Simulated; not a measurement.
# ScBr3 (model cell, started as ReO3 type), mode at q = (-0.5, -0.5, -0.5) of 33.2i cm⁻¹, pattern of space group no. 167: energy from the parent against largest atomic shift, fitted and tested on a withheld row

System: ScBr3 (model cell, started as ReO3 type), mode at q = (-0.5, -0.5, -0.5) of 33.2i cm⁻¹, pattern of space group no. 167, 2 Sc and 6 Br in the cell. Cell as run: a = 7.499, b = 7.499, c = 7.499 Å, angles 90.0, 60.0, 60.0°, 8 atoms. From the study “ScBr3 (model cell, started as ReO3 type): a soft mode frozen in”.

Method: DFT PBE, scalar-relativistic, plane waves, PAW. Settings shared by all rows: cutoff 420 eV, 6×6×6 k-mesh. Each path keeps the symmetry of its pattern, so a lower phase may lie along a pattern not tried. The starting cell was built on a prototype and not taken from a measurement, so the phase need not exist.

Results; the value marked ? is withheld:

```csv
largest atomic shift (Å),energy from the parent (meV/atom)
0,0.00
0.04,-0.19
0.08,-0.77
0.14,-2.29
0.22,?
0.32,-10.14
0.45,-15.92
0.6,-17.60
```

Q: Fit the rows given and predict the energy from the parent at largest atomic shift = 0.22 Å.

**Law.** Measured from the parent, where it is zero, the energy is expanded in even powers of the amplitude, as for a mode whose two signs are alike. In symbols, E = c2 u² + c4 u⁴ + c6 u⁶, with energy from the parent in meV/atom.

**Fit.** Least squares on 6 rows gives c2 = -121.138, c4 = 221.935 and c6 = -59.0103.

```csv
largest atomic shift (Å),computed,fit,computed − fit
0.04,-0.19,-0.193,0.003
0.08,-0.77,-0.766,-0.004
0.14,-2.29,-2.289,-0.001
0.32,-10.14,-10.141,0.001
0.45,-15.92,-15.920,0.000
0.6,-17.60,-17.600,0.000
```

The quadratic term is negative, so the parent is unstable along this mode; the fit's minimum lies at u = 0.558 Å, 18 meV/atom down.

**Prediction.** At largest atomic shift = 0.22 Å the law predicts -5.350 meV/atom. The computed value is -5.35 meV/atom, within one unit of its last digit of the prediction. The row lies between fitted rows, so this is an interpolation. The miss is of the size of the rounding of the printed values.

Measured cost of this study's runs, whether or not they are used above (PBE, ScBr3, cutoff 420 eV), all on 4 threads of Arm Neoverse V2, shared host:

| run | atoms | k-mesh | q-mesh | runs | wall time |
| --- | --- | --- | --- | --- | --- |
| SCF | 4 | 4×4×4 | – | 1 | 0.64 s |
| cell relaxation | 4 | 6×6×6 | – | 2 | 3 to 3.8 s each |
| DFPT phonons and Raman tensors | 4 | 6×6×6 | – | 1 | 2 min |
| DFPT phonons | 4 | 6×6×6 | 2×2×2 | 1 | 69 s |
| SCF | 8 | 6×4×4 | – | 8 | 3.6 to 3.7 s each |
| cell relaxation | 8 | 6×4×4 | – | 1 | 29 s |
| cell relaxation | 8 | 4×4×6 | – | 1 | 8.9 s |
| DFPT phonons and Raman tensors | 8 | 4×4×6 | – | 1 | 8 min |
| SCF | 8 | 6×6×6 | – | 16 | 2.4 to 6.6 s each |
| cell relaxation | 8 | 6×6×6 | – | 2 | 10 to 26 s each |
| DFPT phonons and Raman tensors | 8 | 6×6×6 | – | 1 | 12 min |

[Logs are printed without paths, hosts, clocks, repeated set-up lines and the standing remarks that a program may print on its own settings, such as how far it seeks lower states.]

[Hosts, paths, dates, database ids (printed as entryN), source tags and the programs' standing remarks are cut or masked in the printed files.]
